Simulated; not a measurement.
Records of electronic-structure calculations.

```
Work function of Cr(100): what the settings cost and change
1.0
     2.88000    0.00000    0.00000
     0.00000    2.88000    0.00000
     0.00000    0.00000   26.64000
Cr
7
Direct
  0.00000 0.00000 0.33784
  0.50000 0.50000 0.39189
  0.00000 0.00000 0.44595
  0.50000 0.50000 0.50000
  0.00000 0.00000 0.55405
  0.50000 0.50000 0.60811
  0.00000 0.00000 0.66216
# method: plane-wave DFT, PBE, built-in PAW
# program: unnamed code
# settings of one run: metal Cr, face 100, setting cutoff 200 eV, starting moments 2 -2 2 -2 2 -2 2 μB
# cost: 13 runs, 56 min in all on 2 threads of AMD EPYC 7R43, shared host (the runs of this entry)
# notes: The program’s warnings: cutoff below recommended, model core unresolved on the dense grid and vacuum density over bound. Against the finest mesh, 21 points along a, the coarser ones are off by +0.27 (2), +0.05 (5) and +0.01 (9) eV. The program marks the value as in doubt in “cutoff 200 eV”. The ladder’s slabs use the tabulated experimental lattice constant (two decimals; a low-temperature value for the alkali metals). This open face is not relaxed here, and relaxation moves such faces by up to a few tenths of an eV.
# work function, cutoff 200 eV: 4.057 eV
# work function, cutoff 420 eV: 3.697 eV
# work function, cutoff 600 eV: 3.696 eV
# work function, methfessel_paxton smearing 0.2 eV: 3.670 eV
```

[Logs are printed without paths, hosts, clocks, repeated set-up lines and the standing remarks that a program may print on its own settings, such as how far it seeks lower states.]

[Hosts, paths, dates, database ids (printed as entryN), source tags and the programs' standing remarks are cut or masked in the printed files.]

[Maps of the electrostatic potential energy from the program leave out the sawtooth potential of an applied field or a dipole correction, so their vacuum need not be flat; planar profiles and work functions include it.]
